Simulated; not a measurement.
# What other settings do to the phonons of Y2NF2 monolayer, part 2 of 2

Which inputs matter for the phonons of Y2NF2 monolayer, and which break the run?

DFT PBE, scalar-relativistic, plane waves, PAW; PAW set soft_1.

So far, highest frequency on the path or at a solved wavevector (cm⁻¹): step 3 (the dispersion) 450.

**4. Test: a typed displacement of 0.3 Å**

The change under test: a typed displacement of 0.3 Å. A short step drowns in force noise and a long one picks up anharmonic terms. Against the base run the input also has finite displacements, to which this key belongs, in place of linear response, in the unit cell and a cap on SCF iterations.

Contents of input.yaml:

```yaml
crystal:
  lattice:
    - [3.463795817, 0.0, 0.0]
    - [-1.7318979085, 2.999735171, 0.0]
    - [0.0, 0.0, 33.2]
  atoms:
    - { symbol: "N", position: [0.0, 0.0, 0.3012048193] }
    - { symbol: "Y", position: [0.3333333333, 0.6666666667, 0.3412913155] }
    - { symbol: "Y", position: [0.6666666667, 0.3333333333, 0.2611183231] }
    - { symbol: F, position: [0.6666666667, 0.3333333333, 0.3789463523] }
    - { symbol: F, position: [0.3333333333, 0.6666666667, 0.2234632863] }
  periodic: [true, true, false]
kpoints:
  mp_grid: { grid: [12, 12, 1] }
hamiltonian:
  xc: pbe
  pseudopotentials: { kind: paw, paw: { folder: soft_1 } }
scf:
  occupations: { method: methfessel_paxton, width: 0.2 }
  max_iter: 70
output:
  eigenvalues: true
phonons:
  method: fd
  supercell: [1, 1, 1]
  amplitude: 0.3
```

Launch:

```
$ dft run input.yaml --threads 8 --pin off --max-ram 16384MiB --backend cpu --events-out ev --progress --plain --runs-dir out
```

Numbers of over 12 decimals in the logs are rounded to 6 here.

Output:

```text
[...]
Crystal: 5 atoms, lattice volume = 344.964 Å³
Basis set: ecut = 420 eV, 6729 PW (Γ), exchange–correlation on 48×48×450 points (8 copies of the dense FFT grid, shifted against one another)
Bands: 26, of which v1, the nominal top of the filled ones, is band 21 counted from 1 (20 counted from 0)
Symmetry: 12 space group operations
k-points: 19 of 144
[...]
SCF iter   1: F=—  HF=-9711.263763 eV  |F-HF|=—  |Δ(HF+E_count)|=         —  Δρ=5.84e-2  dr2=1.77e1  ethr=3.10e-3  ⟨swp⟩=10.3  Hψ=3372  notcnv=0
[...]
SCF iter  12: F=-9706.591480 eV  HF=-9706.591480 eV  |F-HF|=1.09e-10  |Δ(HF+E_count)|=  8.08e-10  S|Δr|=    0.00e0  Δρ=9.39e-8  dr2=1.82e-11  ethr=2.44e-12  ⟨swp⟩=5.4  Hψ=1851  notcnv=0
SCF 1 converged in 12 iterations: F = -9706.591480 eV  dr2 = 1.82e-11
[...]
Symmetry: 2 space group operations
k-points: 43 of 144 (time reversal used)
[...]
iter 1 solved again at ethr=1.25e-3 eV; its pass at ethr=3.10e-3 eV (dr2=5.13e-1 eV) is discarded
[...]
SCF iter  11: F=-9706.172228 eV  HF=-9706.172228 eV  |F-HF|=1.26e-10  |Δ(HF+E_count)|=   4.16e-9  S|Δr|=    0.00e0  Δρ=1.13e-7  dr2=3.63e-11  ethr=1.00e-12  ⟨swp⟩=7.3  Hψ=5721  notcnv=0
SCF 2 converged in 11 iterations: F = -9706.172228 eV  dr2 = 3.63e-11
Symmetry: 6 space group operations
k-points: 19 of 144 (time reversal used)
SCF iter   1: F=—  HF=-9706.438775 eV  |F-HF|=—  |Δ(HF+E_count)|=         —  Δρ=1.05e-2  dr2=1.53e0  ethr=3.10e-3  ⟨swp⟩=12.7  Hψ=3574  notcnv=0  defer=13
[...]
SCF iter  12: F=-9706.170490 eV  HF=-9706.170490 eV  |F-HF|=4.69e-10  |Δ(HF+E_count)|=   1.41e-8  S|Δr|=    0.00e0  Δρ=1.64e-7  dr2=5.70e-11  ethr=1.00e-12  ⟨swp⟩=7.5  Hψ=2554  notcnv=0
SCF 3 converged in 12 iterations: F = -9706.170490 eV  dr2 = 5.70e-11
[...]
SCF iter  12: F=-9706.170490 eV  HF=-9706.170490 eV  |F-HF|=2.40e-10  |Δ(HF+E_count)|=   3.88e-9  S|Δr|=    0.00e0  Δρ=8.87e-8  dr2=2.41e-11  ethr=1.00e-12  ⟨swp⟩=7.1  Hψ=2473  notcnv=0
SCF 4 converged in 12 iterations: F = -9706.170490 eV  dr2 = 2.41e-11
[...]
SCF iter  11: F=-9706.249692 eV  HF=-9706.249692 eV  |F-HF|=4.29e-10  |Δ(HF+E_count)|=   1.87e-9  S|Δr|=    0.00e0  Δρ=9.46e-8  dr2=3.28e-11  ethr=1.00e-12  ⟨swp⟩=7.1  Hψ=5648  notcnv=0
SCF 5 converged in 11 iterations: F = -9706.249692 eV  dr2 = 3.28e-11
[...]
SCF iter  11: F=-9706.435933 eV  HF=-9706.435933 eV  |F-HF|=3.57e-10  |Δ(HF+E_count)|=   1.60e-9  S|Δr|=    0.00e0  Δρ=7.11e-8  dr2=2.53e-11  ethr=1.00e-12  ⟨swp⟩=7.2  Hψ=5570  notcnv=0
SCF 6 converged in 11 iterations: F = -9706.435933 eV  dr2 = 2.53e-11
[...]
SCF iter  12: F=-9706.055324 eV  HF=-9706.055324 eV  |F-HF|=3.80e-10  |Δ(HF+E_count)|=  9.51e-10  S|Δr|=    0.00e0  Δρ=7.95e-8  dr2=2.22e-11  ethr=1.00e-12  ⟨swp⟩=7.1  Hψ=5115  notcnv=0
SCF 7 converged in 12 iterations: F = -9706.055324 eV  dr2 = 2.22e-11
[...]
SCF 8 converged in 12 iterations: F = -9706.017644 eV  dr2 = 1.32e-11
the harmonic batch is solved at displacements of 0.0375 Å and a dr2 threshold of 1.0e-9 eV too, to whose constants those of the typed 0.3 Å and 1.0e-9 eV are held (scf.occupations.method, Limitations)
[...]
SCF 9 converged in 12 iterations: F = -9706.591480 eV  dr2 = 1.82e-11
[...]
SCF 10 converged in 9 iterations: F = -9706.584952 eV  dr2 = 2.25e-11
[...]
SCF 11 converged in 9 iterations: F = -9706.585025 eV  dr2 = 7.40e-11
[...]
SCF 12 converged in 9 iterations: F = -9706.585025 eV  dr2 = 8.77e-11
[...]
SCF 13 converged in 9 iterations: F = -9706.587872 eV  dr2 = 4.79e-11
[...]
SCF 14 converged in 9 iterations: F = -9706.588224 eV  dr2 = 6.95e-11
[...]
SCF 15 converged in 10 iterations: F = -9706.583603 eV  dr2 = 1.27e-11
[...]
SCF iter   9: F=-9706.583542 eV  HF=-9706.583542 eV  |F-HF|=3.82e-10  |Δ(HF+E_count)|=   7.30e-9  S|Δr|=    0.00e0  Δρ=1.36e-7  dr2=6.12e-11  ethr=1.00e-12  ⟨swp⟩=5.6  Hψ=6811  notcnv=0
SCF 16 converged in 9 iterations: F = -9706.583542 eV  dr2 = 6.12e-11
WARN: the harmonic batch is taken at displacements of 0.0375 Å and a dr2 threshold of 1.0e-9 eV from here on, in place of the typed 0.3 Å and 1.0e-9 eV, a step that its levels, its solves or its constants may not bear out (scf.occupations.method, Limitations); of what is allowed (1 % of a squared frequency or a pattern's product, and what the solves leave) the two part by 41.68
[...]
SCF iter   1: F=—  HF=-9711.263763 eV  |F-HF|=—  |Δ(HF+E_count)|=         —  Δρ=5.84e-2  dr2=1.77e1  ethr=3.10e-3  ⟨swp⟩=10.3  Hψ=3372  notcnv=0
[...]
SCF iter  12: F=-9706.591480 eV  HF=-9706.591480 eV  |F-HF|=1.09e-10  |Δ(HF+E_count)|=  8.08e-10  S|Δr|=    0.00e0  Δρ=9.39e-8  dr2=1.82e-11  ethr=2.44e-12  ⟨swp⟩=5.4  Hψ=1851  notcnv=0
SCF 17 converged in 12 iterations: F = -9706.591480 eV  dr2 = 1.82e-11
[...]
SCF iter   9: F=-9706.589848 eV  HF=-9706.589848 eV  |F-HF|=1.46e-10  |Δ(HF+E_count)|=   1.08e-9  S|Δr|=    0.00e0  Δρ=6.82e-8  dr2=8.30e-12  ethr=1.00e-12  ⟨swp⟩=6.0  Hψ=4680  notcnv=0
SCF 18 converged in 9 iterations: F = -9706.589848 eV  dr2 = 8.30e-12
[...]
SCF iter   9: F=-9706.589866 eV  HF=-9706.589866 eV  |F-HF|=2.51e-10  |Δ(HF+E_count)|=   6.64e-9  S|Δr|=    0.00e0  Δρ=6.70e-8  dr2=1.11e-11  ethr=1.00e-12  ⟨swp⟩=6.2  Hψ=2142  notcnv=0
SCF 19 converged in 9 iterations: F = -9706.589866 eV  dr2 = 1.11e-11
[...]
SCF iter   9: F=-9706.589866 eV  HF=-9706.589866 eV  |F-HF|=1.40e-10  |Δ(HF+E_count)|=   8.67e-9  S|Δr|=    0.00e0  Δρ=6.45e-8  dr2=9.56e-12  ethr=1.00e-12  ⟨swp⟩=6.4  Hψ=2149  notcnv=0
SCF 20 converged in 9 iterations: F = -9706.589866 eV  dr2 = 9.56e-12
[...]
SCF iter   9: F=-9706.590598 eV  HF=-9706.590598 eV  |F-HF|=1.82e-12  |Δ(HF+E_count)|=   3.32e-9  S|Δr|=    0.00e0  Δρ=4.75e-8  dr2=1.40e-11  ethr=1.00e-12  ⟨swp⟩=6.9  Hψ=5164  notcnv=0
SCF 21 converged in 9 iterations: F = -9706.590598 eV  dr2 = 1.40e-11
[...]
SCF iter   9: F=-9706.590648 eV  HF=-9706.590648 eV  |F-HF|=1.66e-10  |Δ(HF+E_count)|=   2.14e-9  S|Δr|=    0.00e0  Δρ=5.12e-8  dr2=1.60e-11  ethr=1.00e-12  ⟨swp⟩=6.7  Hψ=5089  notcnv=0
SCF 22 converged in 9 iterations: F = -9706.590648 eV  dr2 = 1.60e-11
[...]
SCF iter   9: F=-9706.589506 eV  HF=-9706.589506 eV  |F-HF|=9.82e-11  |Δ(HF+E_count)|=   1.56e-9  S|Δr|=    0.00e0  Δρ=7.35e-8  dr2=1.61e-11  ethr=1.00e-12  ⟨swp⟩=7.0  Hψ=5533  notcnv=0
SCF 23 converged in 9 iterations: F = -9706.589506 eV  dr2 = 1.61e-11
[...]
SCF iter   9: F=-9706.589504 eV  HF=-9706.589504 eV  |F-HF|=6.37e-11  |Δ(HF+E_count)|=   1.87e-9  S|Δr|=    0.00e0  Δρ=7.10e-8  dr2=1.93e-11  ethr=1.00e-12  ⟨swp⟩=7.0  Hψ=5457  notcnv=0
SCF 24 converged in 9 iterations: F = -9706.589504 eV  dr2 = 1.93e-11
the harmonic batch is taken at displacements of 0.01875 Å and a dr2 threshold of 1.0e-9 eV from here on, in place of 0.0375 Å and 1.0e-9 eV, a step that its levels, its solves or its constants may not bear out (scf.occupations.method, Limitations); of what is allowed (1 % of a squared frequency or a pattern's product, and what the solves leave) the two part by 0.48
SCF converged after 12 iterations
[...]
Free energy (F): -9706.591480 eV
[...]
Internal energy: -9706.592079 eV  (E = F + TS)
E sigma→0 (E₀):  -9706.591630 eV
Entropy (-TS):   0.000599 eV (0.120 meV/atom)
Fermi energy:    -3.161173 eV
[...]
--- Forces (eV/Å), atoms counted from 1 ---
  atom   1  N     -0.00000000     0.00000000     0.00000000
  atom   2  Y      0.00000000    -0.00000000    -0.00030661
  atom   3  Y     -0.00000000     0.00000000     0.00030661
  atom   4  F      0.00000000     0.00000000     0.00033274
  atom   5  F     -0.00000000    -0.00000000    -0.00033274
  max |Σ_I F_I| component: 1.16e-18 eV/Å
--- Band table (eV; the first three rows and the last of 19) ---
  k-point 0: bands = [... 17 lower, -7.6275, -6.7277, -6.7277, -2.0711, -1.7787 (-1.7787°), -1.7787 (-1.7787°), -1.7187 (-1.7187°), -1.3975, ... 1 higher]
  k-point 1: bands = [... 17 lower, -7.5661, -6.8624, -6.7424, -2.1095, -1.8703 (-1.8703°), -1.6876 (-1.6876°), -1.6451 (-1.6451°), -1.2544, ... 1 higher]
  k-point 2: bands = [... 17 lower, -7.4316, -7.1442, -6.7731, -2.6875, -1.6658, -1.3079 (-1.3079°), -1.2597 (-1.2597°), -1.0132, ... 1 higher]
  k-point 18: bands = [... 17 lower, -7.4668, -7.4668, -7.0406, -1.8629, -1.4385, -1.4385, -0.2953, 0.7707, ... 1 higher]
  ° read free of the cell's end (the report's vacuum.weakly_bound_levels)
--- Phonons: 7 displaced members + reference (amplitude 0.01875 Å, Σ member SCF iterations 63) ---
  symmetry images taken by strict's conditions (phonons.symmetry_images: auto; settled by no image being taken that strict refuses)
  ASR residual: 3.543e-3 → 0.000e0 eV/Å²; symmetrization residual: 1.614e-3 eV/Å²
  largest component of a force at the reference: 3.3e-4 eV/Å
  ASR residual per site (eV/Å²): 3.54e-3 1.65e-3 1.65e-3 2.13e-4 2.13e-4
[...]
```

Elapsed: 87 s, on 8 threads of Arm Neoverse V2, shared host; peak memory 0.96 GiB; 11 min of CPU time.

This step gave:

```yaml
sum_rule_residual_before_enforcement: 0.003543 eV/Å²
highest_optical_mode_at_the_zone_centre_no_lo_to_term: 450.1 cm⁻¹
```

Patterns of degenerate modes are one choice out of their space. The modes at Γ (shares of kinetic energy by element, %):

```csv
mode,frequency (cm⁻¹),symmetry,N %,Y %,F %
1,0.0,acoustic,6,77,17
2,0.0,acoustic,6,77,17
3,0.0,acoustic,6,77,17
4,124.7,Eg,0,80,20
5,124.7,Eg,0,80,20
6,202.7,A1g,0,67,33
7,235.5,Eg,0,20,80
8,235.5,Eg,0,20,80
9,242.4,Eu,0,16,83
10,242.4,Eu,0,16,83
11,358.0,A2u,16,8,76
12,384.0,A1g,0,33,67
13,438.8,Eu,94,6,0
14,438.8,Eu,94,6,0
15,450.1,A2u,78,14,8
```

With finite displacements and a typed displacement of 0.3 Å in place of linear response, the modes at Γ move by up to 0.2 cm⁻¹. The program judged the typed step too long and went on with 0.01875 Å, as its log says.

**5. Test: Methfessel-Paxton smearing 0.05 eV**

The change under test: Methfessel-Paxton smearing 0.05 eV. Smearing changes how the states near the Fermi level or the gap screen a displacement. Against the base run the input also has a 2×2×1 q mesh.

input.yaml, the sections that differ from step 4:

```yaml
scf:
  occupations: { method: methfessel_paxton, width: 0.05 }
phonons:
  method: dfpt
  qmesh: [2, 2, 1]
  temperatures: { t_max: 1000, t_step: 50 }
  qpath:
    path:
      - [0.0, 0.0, 0.0]
      - [0.5, 0.0, 0.0]
      - [0.33333333, 0.33333333, 0.0]
      - [0.0, 0.0, 0.0]
    npoints: 10
# crystal, kpoints, hamiltonian, output: as in step 4
```

Output:

```text
[...]
Crystal: 5 atoms, lattice volume = 344.964 Å³
Basis set: ecut = 420 eV, 6729 PW (Γ), exchange–correlation on 48×48×450 points (8 copies of the dense FFT grid, shifted against one another)
Bands: 26, of which v1, the nominal top of the filled ones, is band 21 counted from 1 (20 counted from 0)
Symmetry: 12 space group operations
k-points: 19 of 144 (irreducible under 6 space group operations, time reversal used)
[...]
SCF iter   1: F=—  HF=-9711.264739 eV  |F-HF|=—  |Δ(HF+E_count)|=         —  Δρ=5.84e-2  dr2=1.77e1  ethr=3.10e-3  ⟨swp⟩=11.7  Hψ=3499  notcnv=0
[...]
SCF iter  13: F=-9706.591483 eV  HF=-9706.591483 eV  |F-HF|=1.35e-10  |Δ(HF+E_count)|=   3.42e-9  S|Δr|=    0.00e0  Δρ=4.15e-8  dr2=4.93e-12  ethr=1.00e-12  ⟨swp⟩=25.4  Hψ=5667  notcnv=0
SCF 1 converged in 13 iterations: F = -9706.591483 eV  dr2 = 4.93e-12
[...]
SCF converged after 13 iterations
[...]
Free energy (F): -9706.591483 eV
[...]
Internal energy: -9706.590883 eV  (E = F + TS)
E sigma→0 (E₀):  -9706.591333 eV
Entropy (-TS):   -0.000600 eV (-0.120 meV/atom)
Fermi energy:    -3.230419 eV
[...]
--- Band table (eV; the first three rows and the last of 19) ---
  k-point 0: bands = [... 17 lower, -7.6276, -6.7278, -6.7278, -2.0708, -1.7782 (-1.7782°), -1.7782 (-1.7782°), -1.7182 (-1.7182°), -1.3973, ... 1 higher]
  k-point 1: bands = [... 17 lower, -7.5661, -6.8625, -6.7426, -2.1090, -1.8700 (-1.8700°), -1.6871 (-1.6871°), -1.6446 (-1.6446°), -1.2542, ... 1 higher]
  k-point 2: bands = [... 17 lower, -7.4317, -7.1443, -6.7732, -2.6870, -1.6653, -1.3076 (-1.3076°), -1.2592 (-1.2592°), -1.0130, ... 1 higher]
  k-point 18: bands = [... 17 lower, -7.4668, -7.4668, -7.0407, -1.8624, -1.4381, -1.4381, -0.2949, 0.7713, ... 1 higher]
  ° read free of the cell's end (the report's vacuum.weakly_bound_levels)
[...]
ASR residual: 5.266e-5 → 0.000e0 eV/Å²; symmetrization residual: 5.158e-6 eV/Å²
[...]
ASR residual per site (eV/Å²): 5.27e-5 2.32e-5 2.40e-5 1.63e-5 1.13e-5
[...]
--- Phonons (arbitrary-q DFPT): 2 irreducible q on the 2×2×1 mesh ---
[...]
interpolated dispersion: 31 rows × 15 modes
[...]
```

Wall time 2.2 min (8 threads); peak memory 1.8 GiB; 17 min of CPU time.

This step gave:

```
sum-rule residual before enforcement                       : 5.27e-5 eV/Å²
highest frequency on the path or at a solved wavevector    : 450.4 cm⁻¹
mean frequency                                             : 251.1 cm⁻¹
highest optical mode at the zone centre (no LO-TO term)    : 450.4 cm⁻¹
lowest optical zone-centre mode                            : 124.2 cm⁻¹
lowest mode on the q mesh (acoustic modes at Γ apart)      : 124.2 cm⁻¹
zero-point energy per atom                                 : 46.68 meV
heat capacity at 300 K                                     : 21.80 J/(mol atoms K)
vibrational entropy at 300 K                               : 24.59 J/(mol atoms K)
edges of the widest gap between branches, on path and mesh : 247.8, 293.2 cm⁻¹
```

Frequencies (cm⁻¹) solved at each irreducible wavevector; negative means imaginary. Frequencies by wavevector, by row:

```csv
q in reciprocal lattice units,star,mode 1,mode 2,mode 3,mode 4,mode 13,mode 14,mode 15
0 0 0,1,0,0,0,124.2,438.5,438.5,450.4
0 -0.5 0,3,141.6,144.8,159.2,160.1,412.1,414.5,439.4
```

Patterns of degenerate modes are one choice out of their space. Modes at Γ, with each element's share of the kinetic energy:

```csv
mode,frequency (cm⁻¹),symmetry,N %,Y %,F %
1,0.0,acoustic,6,77,17
2,0.0,acoustic,6,77,17
3,0.0,acoustic,6,77,17
4,124.2,Eg,0,78,22
5,124.2,Eg,0,78,22
6,202.5,A1g,0,67,33
7,218.1,Eg,0,22,78
8,218.1,Eg,0,22,78
9,242.2,Eu,0,16,83
10,242.2,Eu,0,16,83
11,357.9,A2u,16,8,76
12,383.7,A1g,0,33,67
13,438.5,Eu,94,6,0
14,438.5,Eu,94,6,0
15,450.4,A2u,78,14,8
```

With Methfessel-Paxton smearing 0.05 eV the modes at Γ move by up to 17.2 cm⁻¹.

**6. Test: SCF threshold 1e-07 eV**

The change under test: SCF threshold 1e-07 eV. Left out, the threshold of a response run is 1e-10 eV or tighter, since second derivatives need a tighter ground state than energies do; the typed value is looser. Against the base run the input also has a 2×2×1 q mesh.

input.yaml, as its differences from that of step 5:

```diff
@@ -18,3 +18,4 @@
 scf:
-  occupations: { method: methfessel_paxton, width: 0.05 }
+  occupations: { method: methfessel_paxton, width: 0.2 }
+  convergence: { dr2_threshold: 1.0e-07 }
 output:
```

Output:

```text
[...]
Crystal: 5 atoms, lattice volume = 344.964 Å³
Basis set: ecut = 420 eV, 6729 PW (Γ), exchange–correlation on 48×48×450 points (8 copies of the dense FFT grid, shifted against one another)
Bands: 26, of which v1, the nominal top of the filled ones, is band 21 counted from 1 (20 counted from 0)
Symmetry: 12 space group operations
k-points: 19 of 144 (irreducible under 6 space group operations, time reversal used)
[...]
SCF iter   1: F=—  HF=-9711.263756 eV  |F-HF|=—  |Δ(HF+E_count)|=         —  Δρ=5.84e-2  dr2=1.77e1  ethr=3.10e-3  ⟨swp⟩=10.3  Hψ=3372  notcnv=0
[...]
SCF iter  10: F=-9706.591480 eV  HF=-9706.591480 eV  |F-HF|=2.18e-8  |Δ(HF+E_count)|=   2.49e-7  S|Δr|=    0.00e0  Δρ=1.52e-6  dr2=7.37e-9  ethr=2.44e-10  ⟨swp⟩=31.5  Hψ=7143  notcnv=0
SCF 1 converged in 10 iterations: F = -9706.591480 eV  dr2 = 7.37e-9
[...]
SCF converged after 10 iterations
[...]
Free energy (F): -9706.591480 eV
[...]
Internal energy: -9706.592079 eV  (E = F + TS)
E sigma→0 (E₀):  -9706.591630 eV
Entropy (-TS):   0.000599 eV (0.120 meV/atom)
Fermi energy:    -3.161189 eV
[...]
--- Band table (eV; the first three rows and the last of 19) ---
  k-point 0: bands = [... 17 lower, -7.6275, -6.7277, -6.7277, -2.0711, -1.7787 (-1.7787°), -1.7787 (-1.7787°), -1.7188 (-1.7188°), -1.3975, ... 1 higher]
  k-point 1: bands = [... 17 lower, -7.5660, -6.8624, -6.7424, -2.1095, -1.8703 (-1.8703°), -1.6877 (-1.6877°), -1.6451 (-1.6451°), -1.2544, ... 1 higher]
  k-point 2: bands = [... 17 lower, -7.4316, -7.1442, -6.7731, -2.6876, -1.6658, -1.3079 (-1.3079°), -1.2597 (-1.2597°), -1.0132, ... 1 higher]
  k-point 18: bands = [... 17 lower, -7.4668, -7.4668, -7.0406, -1.8629, -1.4385, -1.4385, -0.2953, 0.7707, ... 1 higher]
  ° read free of the cell's end (the report's vacuum.weakly_bound_levels)
[...]
ASR residual: 1.688e-3 → 0.000e0 eV/Å²; symmetrization residual: 6.774e-7 eV/Å²
[...]
ASR residual per site (eV/Å²): 1.69e-3 1.09e-3 1.09e-3 1.27e-3 1.27e-3
[...]
--- Phonons (arbitrary-q DFPT): 2 irreducible q on the 2×2×1 mesh ---
[...]
interpolated dispersion: 31 rows × 15 modes
[...]
```

Wall time 2.2 min (8 threads); peak memory 1.8 GiB.

This step gave:

```yaml
sum_rule_residual_before_enforcement: 0.001688 eV/Å²
highest_frequency_on_the_path_or_at_a_solved_wavevector: 450.0 cm⁻¹
mean_frequency: 254.2 cm⁻¹
highest_optical_mode_at_the_zone_centre_no_lo_to_term: 450.0 cm⁻¹
lowest_optical_zone_centre_mode: 124.7 cm⁻¹
lowest_mode_on_the_q_mesh_acoustic_modes_at_gamma_apart: 124.7 cm⁻¹
zero_point_energy_per_atom: 47.26 meV
heat_capacity_at_300_k: 21.74 J/(mol atoms K)
vibrational_entropy_at_300_k: 24.23 J/(mol atoms K)
edges_of_the_widest_gap_between_branches_on_path_and_mesh: 249.3, 294.3 cm⁻¹
```

Frequencies (cm⁻¹) solved at each irreducible wavevector; negative means imaginary. Frequencies by wavevector, by row:

```csv
q in reciprocal lattice units,star,mode 1,mode 2,mode 3,mode 4,mode 13,mode 14,mode 15
0 0 0,1,0,0,0,124.7,438.7,438.7,450
0 -0.5 0,3,144.8,149.3,160.1,161.1,415.4,429.5,440.3
```

Patterns of degenerate modes are one choice out of their space. The modes at Γ (shares of kinetic energy by element, %):

```csv
mode,frequency (cm⁻¹),symmetry,N %,Y %,F %
1,0.0,acoustic,6,77,17
2,0.0,acoustic,6,77,17
3,0.0,acoustic,6,77,17
4,124.7,Eg,0,80,20
5,124.7,Eg,0,80,20
6,202.7,A1g,0,67,33
7,235.3,Eg,0,20,80
8,235.3,Eg,0,20,80
9,242.2,Eu,0,16,83
10,242.2,Eu,0,16,83
11,357.9,A2u,16,8,76
12,383.9,A1g,0,33,67
13,438.7,Eu,94,6,0
14,438.7,Eu,94,6,0
15,450.0,A2u,78,14,8
```

With SCF threshold 1e-07 eV the modes at Γ move by less than 0.1 cm⁻¹.

**7. Results**

| Quantity | Value |
| --- | --- |
| highest optical mode at the zone centre (no LO-TO term), base | 450 cm⁻¹ |
| lowest optical zone-centre mode, base | 125 cm⁻¹ |
| highest optical mode at the zone centre (no LO-TO term), a typed displacement of 0.3 Å | 450 cm⁻¹ |
| lowest optical zone-centre mode, a typed displacement of 0.3 Å | 125 cm⁻¹ |
| highest optical mode at the zone centre (no LO-TO term), Methfessel-Paxton smearing 0.05 eV | 450 cm⁻¹ |
| lowest optical zone-centre mode, Methfessel-Paxton smearing 0.05 eV | 124 cm⁻¹ |
| highest optical mode at the zone centre (no LO-TO term), SCF threshold 1e-07 eV | 450 cm⁻¹ |
| lowest optical zone-centre mode, SCF threshold 1e-07 eV | 125 cm⁻¹ |

**Reading.** Of the tests that ran, the largest move (17.2 cm⁻¹) comes with Methfessel-Paxton smearing 0.05 eV. With finite displacements and a typed displacement of 0.3 Å in place of linear response, the modes at Γ move by up to 0.2 cm⁻¹. The program judged the typed step too long and went on with 0.01875 Å, as its log says. With Methfessel-Paxton smearing 0.05 eV the modes at Γ move by up to 17.2 cm⁻¹. With SCF threshold 1e-07 eV the modes at Γ move by less than 0.1 cm⁻¹. With no gap, or one that is small against the smearing, the frequencies hang on the k mesh and the smearing, most of all near Kohn anomalies. The phonon runs are without spin polarisation, although the cell has an odd electron count. In a sheet or slab the interpolated bending branch near Γ is rough, since the rotational sum rule isn't imposed. The starting cell was built on a prototype and not taken from a measurement. These are harmonic frequencies at zero temperature: anharmonic shifts, linewidths and thermal expansion are left out.

[Logs are printed without paths, hosts, clocks, repeated set-up lines and the standing remarks that a program may print on its own settings, such as how far it seeks lower states.]

[Hosts, paths, dates, database ids (printed as entryN), source tags and the programs' standing remarks are cut or masked in the printed files.]
